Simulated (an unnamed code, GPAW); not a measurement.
## A 6-layer slab of Sr(111): converging a work function

How do cutoff, mesh, smearing and the dipole layer change the work function of a 6-layer slab of Sr(111)?

Program: GPAW 26.7.0 and the unnamed code. Level of theory: unnamed-code plane waves; slab in vacuum with a dipole correction, relaxation, in the first sound run; inputs show where later runs differ. Results are calculated unless marked as measured.

## (1) Starting point

The cell holds 6 atoms: 6 Sr. Its edges and angles: a = 4.299 Å, b = 4.299 Å, c = 31.551 Å, α = 90.0°, β = 90.0°, γ = 60.0°. Vacuum lies along c.

Coordinates:

```cif
data_structure
_symmetry_space_group_name_H-M 'P 1'
_symmetry_Int_Tables_number 1
_cell_length_a 4.2992
_cell_length_b 4.2992
_cell_length_c 31.5514
_cell_angle_alpha 90.000
_cell_angle_beta 90.000
_cell_angle_gamma 60.000
_cell_volume 505.04
loop_
_atom_site_label
_atom_site_type_symbol
_atom_site_fract_x
_atom_site_fract_y
_atom_site_fract_z
_atom_site_occupancy
Sr1 Sr 0.33333 0.33333 0.22186 1
Sr2 Sr 0.66667 0.66667 0.33312 1
Sr3 Sr 0.00000 0.00000 0.44437 1
Sr4 Sr 0.33333 0.33333 0.55563 1
Sr5 Sr 0.66667 0.66667 0.66688 1
Sr6 Sr 0.00000 0.00000 0.77814 1
```

## (2) Relaxation

The atoms are relaxed first, since the surface dipole, and with it the work function, follows the positions of the outer layers. The lowest 3 atoms are held at bulk positions and keep their forces.

input.yaml reads:

```yaml
crystal:
  lattice:
    - [4.2992092296, 0.0, 0.0]
    - [2.1496046148, 3.723224409, 0.0]
    - [0.0, 0.0, 31.5514481834]
  atoms:
    - { symbol: Sr, position: [0.3333333333, 0.3333333333, 0.2218598639] }
    - { symbol: Sr, position: [0.6666666667, 0.6666666667, 0.3331159183] }
    - { symbol: Sr, position: [0.0, 0.0, 0.4443719728] }
    - { symbol: Sr, position: [0.3333333333, 0.3333333333, 0.5556280272] }
    - { symbol: Sr, position: [0.6666666667, 0.6666666667, 0.6668840817] }
    - { symbol: Sr, position: [0.0, 0.0, 0.7781401361] }
kpoints:
  mp_grid: { grid: [9, 9, 1] }
hamiltonian:
  xc: pbe
scf:
  occupations: { method: fermi_dirac, width: 0.1 }
efield:
  axis: 3
  dipole_correction: true
  ramp_width: 0.05
relax:
  f_tol: 0.02
  max_steps: 60
  constraints: [{ sites: [0, 1, 2] }]
output:
  write_potential: true
  write_density: true
  volumetric_format: npy
```

On the command line:

```
> dft run input.yaml --threads 4 --pin off --max-ram 8192MiB --backend cpu --events-out ev --progress --plain --runs-dir out
```

Numbers of over 12 decimals in the logs are rounded to 6 here.

Output:

```text
Engine: dft, aarch64-unknown-linux-gnu
Pseudopotentials: kind: paw
Pseudopotential: Sr, paw, valence charge 10, recommended cutoff 420 eV (normal), Sr.paw
Functional definition: PBE
  parameter kappa = 0.804
  parameter beta = 0.066725
  exchange = pbe_x(kappa = kappa, mu = beta*pi^2/3)
  correlation = pbe_c(beta = beta)
Crystal: 6 atoms, lattice volume = 505.042 Å³
Basis set: ecut = 420 eV, 9795 PW (Γ), exchange–correlation on 60×60×432 points (8 copies of the dense FFT grid, shifted against one another)
Bands: 36, of which v1, the nominal top of the filled ones, is band 30 counted from 1 (29 counted from 0)
Symmetry: 6 space group operations
k-points: 12 of 81 (time reversal used)
Non-local potential: Sr, projectors of the file, l = 0: 3, l = 1: 2, l = 2: 2
PAW form: soft (Blöchl's): semilocal exchange-correlation on the pseudo side does not see the compensation charge
PAW one-centre angular grid: Sr, 110 points (default); XC on 64 Gauss nodes
Initial density: superposition of atomic densities (neutral atoms: chi_scale 0, normalization atom), corrected by the library's trained network
Initial wavefunctions: pseudopotential atomic-orbital guess
Functional: x = pbe(κ = 0.804, μ = 0.219515), c = pbe(β = 0.066725)
SCF iter   1: F=—  HF=-21264.835110 eV  |F-HF|=—  |Δ(HF+E_count)|=         —  Δρ=2.76e-3  dr2=3.57e0  ethr=1.77e-3  p=0.000 e·Å  D=4.33e-14 V/Å  ΔV_dip=-0.00 eV  dr2_dipole=2.97e-9  V_vac-E_F(+/−)=2.57/2.57 eV  ⟨swp⟩=14.6  Hψ=6084  notcnv=0
efield: sawtooth ramp at fractional position 0.9750 (placed from the atoms, in the widest stretch of the axis that holds none; the zero of the levels goes with the place), width 0.0500; the density the first Hamiltonian is built on has a dipole p = 0.000 e·Å; the dipole correction subtracts the counter field D = 4.33e-14 V/Å, which shifts the + side's vacuum level by -0.00 eV against the − side's; the planar-averaged density in the ramp window peaks in size at 4.5e-5 e/Å³
automatic band count: the SCF goes on with 42 bands, as 36 were too few: the levels above may hold too much charge
preconditioner: auto → LDOS  [metal: Δε(μ)=0.041 eV  Ē_g=2.205 eV  σ=0.100 eV  W_gap=0.10  n_scr=72 (ndim 8)  ℏωp=5.7 eV  f_vac=0.287  D(μ)=8.76/eV (n_scr^D=46)  β→1.0]
SCF iter   2: F=—  HF=-21264.764707 eV  |F-HF|=—  |Δ(HF+E_count)|=   7.04e-2  Δρ=7.97e-4  dr2=9.59e-3  ethr=1.77e-3  p=-0.000 e·Å  D=-4.49e-7 V/Å  ΔV_dip=0.00 eV  dr2_dipole=7.67e-10  V_vac-E_F(+/−)=2.70/2.70 eV  ⟨swp⟩=1.9  Hψ=619  notcnv=0
SCF iter   3: F=—  HF=-21264.765273 eV  |F-HF|=—  |Δ(HF+E_count)|=   5.66e-4  Δρ=4.29e-4  dr2=5.00e-3  ethr=1.60e-5  p=-0.000 e·Å  D=-2.64e-7 V/Å  ΔV_dip=0.00 eV  dr2_dipole=5.82e-12  V_vac-E_F(+/−)=2.70/2.70 eV  ⟨swp⟩=2.3  Hψ=965  notcnv=0
SCF iter   4: F=—  HF=-21264.765070 eV  |F-HF|=—  |Δ(HF+E_count)|=   2.02e-4  Δρ=8.12e-5  dr2=6.47e-4  ethr=8.33e-6  p=-0.000 e·Å  D=-1.57e-7 V/Å  ΔV_dip=0.00 eV  dr2_dipole=3.10e-11  V_vac-E_F(+/−)=2.71/2.71 eV  ⟨swp⟩=1.1  Hψ=528  notcnv=0
SCF iter   5: F=—  HF=-21264.765097 eV  |F-HF|=—  |Δ(HF+E_count)|=   2.65e-5  Δρ=2.94e-5  dr2=2.24e-5  ethr=1.08e-6  p=0.000 e·Å  D=1.88e-7 V/Å  ΔV_dip=-0.00 eV  dr2_dipole=6.27e-13  V_vac-E_F(+/−)=2.71/2.71 eV  ⟨swp⟩=1.1  Hψ=505  notcnv=0
SCF iter   6: F=-21264.765100 eV  HF=-21264.765102 eV  |F-HF|=1.89e-6  |Δ(HF+E_count)|=   5.16e-6  Δρ=1.47e-5  dr2=2.55e-6  ethr=1.67e-8  p=0.000 e·Å  D=4.30e-8 V/Å  ΔV_dip=-0.00 eV  dr2_dipole=1.97e-12  V_vac-E_F(+/−)=2.71/2.71 eV  ⟨swp⟩=13.6  Hψ=5259  notcnv=0
WARN: efield: at this solve's end the planar-averaged density reaches 4.18e-5 e/Å³ inside the ramp window [0.9433, 0.0567] (bound 1e-5 e/Å³); the window's nearer edge stands 5.21 Å from this solve's nearest atom along the axis. Its work functions, free energy, forces, stress, dipole, levels and responses can be off, and this figure does not tell by how much. A short vacuum, a low `basis.ecutwfc` or `basis.ecutrho_ratio` and negative occupations (`scf.occupations.method`) can put density there. See the manual's quickstart, § The vacuum guard
SCF 1 converged in 6 iterations: F = -21264.765100 eV  dr2 = 2.55e-6
  greatest PAW one-centre occupation: 0.988 electrons in one spin orbital (limit 2), on the Sr atom at site 0 (counted from 0), in its partial waves of l = 0
relax step   1: F+E_penalty+E_count = -21264.76510011 eV  Δ(F+E_penalty+E_count) = +0.000e0 eV  max|allowed force component| = 7.674e-2 eV/Å  Δτ_max = 0.0000 Å  (6 SCF iters, dr2 threshold 1.00e-5 eV, accepted)
Bands: 42, of which v1, the nominal top of the filled ones, is band 30 counted from 1 (29 counted from 0)
Initial density: handed on by an earlier stage of this run
Initial wavefunctions: those handed on with the density
iter 1 solved again at ethr=5.66e-5 eV; its pass at ethr=3.10e-3 eV (dr2=3.40e-2 eV) is discarded
SCF iter   1: F=—  HF=-21264.769400 eV  |F-HF|=—  |Δ(HF+E_count)|=         —  Δρ=4.52e-4  dr2=2.01e-2  ethr=5.66e-5  p=0.000 e·Å  D=4.09e-8 V/Å  ΔV_dip=-0.00 eV  dr2_dipole=5.16e-7  V_vac-E_F(+/−)=2.71/2.71 eV  ⟨swp⟩=2.2  Hψ=1656  notcnv=0
efield: sawtooth ramp at fractional position 0.9750 (handed on by an earlier solve), width 0.0500; the density the first Hamiltonian is built on has a dipole p = 0.000 e·Å; the dipole correction subtracts the counter field D = 4.09e-8 V/Å, which shifts the + side's vacuum level by -0.00 eV against the − side's; the planar-averaged density in the ramp window peaks in size at 4.2e-5 e/Å³
preconditioner: auto → LDOS  [metal: Δε(μ)=0.027 eV  Ē_g=2.217 eV  σ=0.100 eV  W_gap=0.07  n_scr=72 (ndim 8)  ℏωp=5.7 eV  f_vac=0.292  D(μ)=8.45/eV (n_scr^D=46)  β→1.0]
SCF iter   2: F=—  HF=-21264.768526 eV  |F-HF|=—  |Δ(HF+E_count)|=   8.75e-4  Δρ=1.42e-4  dr2=4.81e-4  ethr=3.35e-5  p=0.003 e·Å  D=1.03e-3 V/Å  ΔV_dip=-0.03 eV  dr2_dipole=2.02e-4  V_vac-E_F(+/−)=2.67/2.71 eV  ⟨swp⟩=1.2  Hψ=506  notcnv=0
SCF iter   3: F=—  HF=-21264.768566 eV  |F-HF|=—  |Δ(HF+E_count)|=   4.05e-5  Δρ=5.35e-5  dr2=7.17e-5  ethr=8.01e-7  p=0.002 e·Å  D=6.36e-4 V/Å  ΔV_dip=-0.02 eV  dr2_dipole=2.41e-5  V_vac-E_F(+/−)=2.69/2.71 eV  ⟨swp⟩=2.0  Hψ=833  notcnv=0
SCF iter   4: F=—  HF=-21264.768155 eV  |F-HF|=—  |Δ(HF+E_count)|=   4.12e-4  Δρ=2.21e-5  dr2=6.63e-6  ethr=1.19e-7  p=0.001 e·Å  D=5.23e-4 V/Å  ΔV_dip=-0.02 eV  dr2_dipole=1.28e-6  V_vac-E_F(+/−)=2.69/2.71 eV  ⟨swp⟩=2.0  Hψ=817  notcnv=0
SCF iter   5: F=—  HF=-21264.768155 eV  |F-HF|=—  |Δ(HF+E_count)|=   1.14e-7  Δρ=4.87e-6  dr2=4.01e-7  ethr=1.10e-8  p=0.001 e·Å  D=4.19e-4 V/Å  ΔV_dip=-0.01 eV  dr2_dipole=3.48e-9  V_vac-E_F(+/−)=2.69/2.71 eV  ⟨swp⟩=2.0  Hψ=833  notcnv=0
[...]
SCF 2 converged in 6 iterations: F = -21264.768155 eV  dr2 = 5.93e-8
  greatest PAW one-centre occupation: 0.988 electrons in one spin orbital (limit 2), on the Sr atom at site 5 (counted from 0), in its partial waves of l = 0
relax step   2: F+E_penalty+E_count = -21264.76815457 eV  Δ(F+E_penalty+E_count) = -3.054e-3 eV  max|allowed force component| = 5.047e-2 eV/Å  Δτ_max = 0.0633 Å  (6 SCF iters, accepted)
SCF iter   1: F=—  HF=-21264.766793 eV  |F-HF|=—  |Δ(HF+E_count)|=         —  Δρ=9.70e-4  dr2=2.56e-1  ethr=1.36e-3  p=0.001 e·Å  D=3.73e-4 V/Å  ΔV_dip=-0.01 eV  dr2_dipole=2.20e-1  V_vac-E_F(+/−)=2.70/2.71 eV  ⟨swp⟩=6.4  Hψ=1361  notcnv=0
efield: sawtooth ramp at fractional position 0.9750 (handed on by an earlier solve), width 0.0500; the density the first Hamiltonian is built on has a dipole p = 0.001 e·Å; the dipole correction subtracts the counter field D = 3.73e-4 V/Å, which shifts the + side's vacuum level by -0.01 eV against the − side's; the planar-averaged density in the ramp window peaks in size at 4.2e-5 e/Å³
preconditioner: auto → LDOS  [metal: Δε(μ)=0.040 eV  Ē_g=2.223 eV  σ=0.100 eV  W_gap=0.10  n_scr=72 (ndim 8)  ℏωp=5.7 eV  f_vac=0.297  D(μ)=8.28/eV (n_scr^D=34)  β→1.0]
SCF iter   2: F=—  HF=-21264.774846 eV  |F-HF|=—  |Δ(HF+E_count)|=   8.05e-3  Δρ=7.45e-4  dr2=3.35e-1  ethr=4.27e-4  p=0.013 e·Å  D=4.50e-3 V/Å  ΔV_dip=-0.14 eV  dr2_dipole=3.79e-1  V_vac-E_F(+/−)=2.58/2.72 eV  ⟨swp⟩=2.6  Hψ=627  notcnv=0
SCF iter   3: F=—  HF=-21264.771112 eV  |F-HF|=—  |Δ(HF+E_count)|=   3.73e-3  Δρ=3.14e-4  dr2=5.44e-2  ethr=4.27e-4  p=0.006 e·Å  D=2.31e-3 V/Å  ΔV_dip=-0.07 eV  dr2_dipole=5.83e-2  V_vac-E_F(+/−)=2.64/2.71 eV  ⟨swp⟩=1.0  Hψ=504  notcnv=0
SCF iter   4: F=—  HF=-21264.771019 eV  |F-HF|=—  |Δ(HF+E_count)|=   9.34e-5  Δρ=2.29e-4  dr2=2.95e-2  ethr=9.06e-5  p=0.002 e·Å  D=6.97e-4 V/Å  ΔV_dip=-0.02 eV  dr2_dipole=3.11e-2  V_vac-E_F(+/−)=2.68/2.70 eV  ⟨swp⟩=1.0  Hψ=504  notcnv=0
SCF iter   5: F=—  HF=-21264.770783 eV  |F-HF|=—  |Δ(HF+E_count)|=   2.36e-4  Δρ=1.26e-4  dr2=9.95e-3  ethr=4.92e-5  p=0.002 e·Å  D=8.96e-4 V/Å  ΔV_dip=-0.03 eV  dr2_dipole=1.04e-2  V_vac-E_F(+/−)=2.67/2.70 eV  ⟨swp⟩=1.0  Hψ=504  notcnv=0
SCF iter   6: F=—  HF=-21264.770664 eV  |F-HF|=—  |Δ(HF+E_count)|=   1.19e-4  Δρ=3.57e-5  dr2=7.22e-4  ethr=1.66e-5  p=0.003 e·Å  D=1.05e-3 V/Å  ΔV_dip=-0.03 eV  dr2_dipole=7.30e-4  V_vac-E_F(+/−)=2.67/2.70 eV  ⟨swp⟩=1.0  Hψ=504  notcnv=0
SCF iter   7: F=—  HF=-21264.770662 eV  |F-HF|=—  |Δ(HF+E_count)|=   1.61e-6  Δρ=5.38e-6  dr2=3.85e-6  ethr=1.20e-6  p=0.003 e·Å  D=1.03e-3 V/Å  ΔV_dip=-0.03 eV  dr2_dipole=3.73e-6  V_vac-E_F(+/−)=2.67/2.70 eV  ⟨swp⟩=1.0  Hψ=504  notcnv=0
SCF iter   8: F=—  HF=-21264.770294 eV  |F-HF|=—  |Δ(HF+E_count)|=   3.68e-4  Δρ=3.03e-6  dr2=3.26e-6  ethr=6.41e-9  p=0.003 e·Å  D=1.02e-3 V/Å  ΔV_dip=-0.03 eV  dr2_dipole=3.33e-6  V_vac-E_F(+/−)=2.67/2.70 eV  ⟨swp⟩=2.2  Hψ=637  notcnv=0
SCF iter   9: F=-21264.770294 eV  HF=-21264.770294 eV  |F-HF|=1.26e-8  |Δ(HF+E_count)|=   2.64e-8  Δρ=6.95e-7  dr2=7.19e-9  ethr=1.67e-10  p=0.003 e·Å  D=1.01e-3 V/Å  ΔV_dip=-0.03 eV  dr2_dipole=4.97e-9  V_vac-E_F(+/−)=2.67/2.70 eV  ⟨swp⟩=10.2  Hψ=3982  notcnv=0
WARN: efield: at this solve's end the planar-averaged density reaches 4.16e-5 e/Å³ inside the ramp window [0.9433, 0.0567] (bound 1e-5 e/Å³); the window's nearer edge stands 5.21 Å from this solve's nearest atom along the axis. Its work functions, free energy, forces, stress, dipole, levels and responses can be off, and this figure does not tell by how much. A short vacuum, a low `basis.ecutwfc` or `basis.ecutrho_ratio` and negative occupations (`scf.occupations.method`) can put density there. See the manual's quickstart, § The vacuum guard
SCF 3 converged in 9 iterations: F = -21264.770294 eV  dr2 = 7.19e-9
relax step   3: F+E_penalty+E_count = -21264.77029403 eV  Δ(F+E_penalty+E_count) = -2.139e-3 eV  max|allowed force component| = 8.369e-3 eV/Å  Δτ_max = 0.1254 Å  (9 SCF iters, accepted)
NSCF: frozen V_eff on 12 k-points
the band table was solved once a step of the walk had ended and its energy, with any forces and stress, was formed, with the checks that follow a solve (3129 applications of the Hamiltonian). They found nothing against the state; the energy, forces and stress were not computed again (output.eigenvalues in the input reference)
WARN: The output density's exchange-correlation potential varies sharply where the density is thin. Do not read a vacuum level from v_tot or v_xc, or from such a field of the output density. On a cell that repeats whose density bears no net charge and no dipole along the vacuum's axis use v_es (v_loc + v_h of the components); under efield.dipole_correction with no amplitude use v_es + v_field, which holds any externa [...]
SCF converged after 9 iterations
Free energy (F): -21264.770294 eV
Harris-Foulkes:  -21264.770294 eV  (|F-HF|=1.26e-8)
Internal energy: -21264.492958 eV  (E = F + TS)
E sigma→0 (E₀):  -21264.631626 eV
Entropy (-TS):   -0.277336 eV (-46.223 meV/atom)
Fermi energy:    2.468991 eV
Dipole field:    D = 0.000955 V/Å  (p = 0.002666 e·Å, saw-weighted, corrected)
Work function:   Φ+ = 2.6734 eV   Φ− = 2.7036 eV
Levels:          The Fermi level and band energies are counted from a zero that moves with the ramp; work functions are not
Vacuum region:   at the solve's end the planar-averaged density reaches 4.16e-5 e/Å³ inside the ramp window [0.9433, 0.0567] (bound 1e-5 e/Å³)
--- Per-component energies (eV) ---
  E_band       = -978.873519
  E_kinetic    = 1446.768996
  E_local      = -17452.164076  (includes V_loc(G=0)·N_el)
  E_nonlocal   = 1217.359902
  E_hartree    = 7503.601625
  E_xc         = -1026.075587
  E_vxc        = -953.752728  (∫ρ·V_xc dr)
  E_paw        = -16168.311852  (= ΣΔE_a)
  E_vpaw       = -244.295795  (= ΣTr[D̂ρ^β])
  E_aug_tail   = -0.000007  (compensation charges beyond the density's cutoff)
  E_efield     = 0.000001  (sawtooth field / dipole correction)
  E_vefield    = 0.002832  (∫n·V_field dr)
  E_ewald      = 3214.328039
  E_smearing   = -0.277336  (= −TS)
  E_closure    = -0.000000  (closes the sum)
  Σ components = -21264.770294   (vs F -21264.770294, Δ=0.00e0)
--- Forces (eV/Å), atoms counted from 1 ---
  atom   1  Sr    -0.00000000    -0.00000000     0.07805941
  atom   2  Sr     0.00000000    -0.00000000    -0.05234582
  atom   3  Sr    -0.00000000     0.00000000    -0.02799506
  atom   4  Sr    -0.00000000     0.00000000     0.00390669
  atom   5  Sr    -0.00000000     0.00000000    -0.00836897
  atom   6  Sr     0.00000000     0.00000000     0.00673521
  max |Σ_I F_I| component: 8.52e-6 eV/Å
--- Band table (eV; the first three rows and the last of 12) ---
  k-point 0: bands = [... 26 lower, -0.4642, 0.0477, 0.6175, 1.1410, 2.5578, 2.7462, 3.0479, 3.4205, ... 8 higher]
  k-point 1: bands = [... 26 lower, -0.2992, 0.2092, 0.7787, 1.3100, 2.5652, 2.7889, 3.0914, 3.4362, ... 8 higher]
  k-point 2: bands = [... 26 lower, 0.1655, 0.6573, 1.2167, 1.7598, 2.5851, 2.8974, 3.1838, 3.4053, ... 8 higher]
  k-point 11: bands = [... 26 lower, 2.3214, 2.3715, 2.4399, 2.4460, 2.5924, 2.6046, 2.6079, 2.8517, ... 8 higher]
--- Relaxed structure (3 steps of the walk, 3 accepted, 0 SCFs on fresh bases) ---
  F+E_penalty+E_count = -21264.77029403 eV   max|allowed force component| = 8.369e-3 eV/Å
  atoms:
    - { symbol: Sr, position: [0.333333, 0.333333, 0.221860] }
    - { symbol: Sr, position: [0.666667, 0.666667, 0.333116] }
    - { symbol: Sr, position: [0.0, 0.0, 0.444372] }
    - { symbol: Sr, position: [0.333333, 0.333333, 0.554438] }
    - { symbol: Sr, position: [0.666667, 0.666667, 0.664668] }
    - { symbol: Sr, position: [-1.6244112654569376e-18, 0, 0.772159] }
```

Wall time 21 s (4 threads of Arm Neoverse V1, shared host); peak memory 0.84 GiB; 74 s of CPU time.

Step by step:

| step | energy less that of the first step (eV) | largest force component (eV/Å) |
| --- | --- | --- |
| 1 | 0.0000 | 0.0767 |
| 2 | -0.0031 | 0.0505 |
| 3 | -0.0052 | 0.0084 |

Forces are held to the 6 operations that the run works with; a distortion that breaks them can't arise in this run.

The atoms that moved most (Å):

| atom | dx | dy | dz | length |
| --- | --- | --- | --- | --- |
| Sr6 | 0.000 | 0.000 | -0.189 | 0.189 |
| Sr5 | 0.000 | 0.000 | -0.070 | 0.070 |
| Sr4 | 0.000 | 0.000 | -0.038 | 0.038 |

Final coordinates:

```cif
data_structure
_symmetry_space_group_name_H-M 'P 1'
_symmetry_Int_Tables_number 1
_cell_length_a 4.2992
_cell_length_b 4.2992
_cell_length_c 31.5514
_cell_angle_alpha 90.000
_cell_angle_beta 90.000
_cell_angle_gamma 60.000
_cell_volume 505.04
loop_
_atom_site_label
_atom_site_type_symbol
_atom_site_fract_x
_atom_site_fract_y
_atom_site_fract_z
_atom_site_occupancy
Sr1 Sr 0.33333 0.33333 0.22186 1
Sr2 Sr 0.66667 0.66667 0.33312 1
Sr3 Sr 0.00000 0.00000 0.44437 1
Sr4 Sr 0.33333 0.33333 0.55444 1
Sr5 Sr 0.66667 0.66667 0.66467 1
Sr6 Sr 0.00000 0.00000 0.77216 1
```

Numbers from this step:

| Item | Value |
| --- | --- |
| free energy | -21264.7703 eV |
| smearing term TS | 0.2773 eV |
| symmetry operations | 6 |
| upper work function | 2.673 eV |
| lower work function | 2.704 eV |
| dipole along the normal | 0.002666 e·Å |
| dipole field | 9.55e-4 V/Å |
| vacuum level above | 5.142 eV |
| vacuum level below | 5.173 eV |

The electrostatic potential energy of an electron (with the applied field's), less the Fermi level, planar mean by z:

| z (Å) | electrostatic potential energy of an electron (with the applied field's), less the Fermi level, planar mean (eV) |
| --- | --- |
| 0 | 2.69 |
| 1 | 2.70 |
| 2 | 2.70 |
| 3 | 2.68 |
| 4 | 2.57 |
| 5 | 1.91 |
| 6 | -1.24 |
| 7 | -14.6 |
| 8 | -0.680 |
| 9 | 1.44 |
| 10 | -7.18 |
| 11 | -7.63 |
| 12 | 1.39 |
| 13 | -0.500 |
| 14 | -14.4 |
| 15 | -0.811 |
| 16 | 1.37 |
| 17 | -7.53 |
| 18 | -7.27 |
| 19 | 1.40 |
| 20 | -0.839 |
| 21 | -14.3 |
| 22 | -0.459 |
| 23 | 0.994 |
| 24 | -10.2 |
| 25 | -5.16 |
| 26 | 1.25 |
| 27 | 2.41 |
| 28 | 2.63 |
| 29 | 2.67 |
| 30 | 2.67 |
| 31 | 2.68 |

Table of valence density, planar mean by z:

z (Å), valence density, planar mean (e/Å³) and a bar:
```
        1      0.000 
        2      0.000 
        3      0.000 
        4      0.002 
        5      0.011 #
        6      0.075 #####
        7      0.412 ##############################
        8      0.084 ######
        9      0.043 ###
       10      0.288 #####################
       11      0.299 ######################
       12      0.043 ###
       13      0.078 ######
       14      0.408 ##############################
       15      0.089 ######
       16      0.044 ###
       17      0.297 ######################
       18      0.291 #####################
       19      0.043 ###
       20      0.089 ######
       21      0.408 ##############################
       22      0.080 ######
       23      0.049 ####
       24      0.356 ##########################
       25      0.221 ################
       26      0.019 #
       27      0.004 
       28      0.001 
       29      0.000 
       30      0.000
```

The relaxation lowered the energy of the cell by 0.00519 eV.

(Continued in part 2 of 3.)

[Logs are printed without paths, hosts, clocks, repeated set-up lines and the standing remarks that a program may print on its own settings, such as how far it seeks lower states.]

[Hosts, paths, dates, database ids (printed as entryN), source tags and the programs' standing remarks are cut or masked in the printed files.]
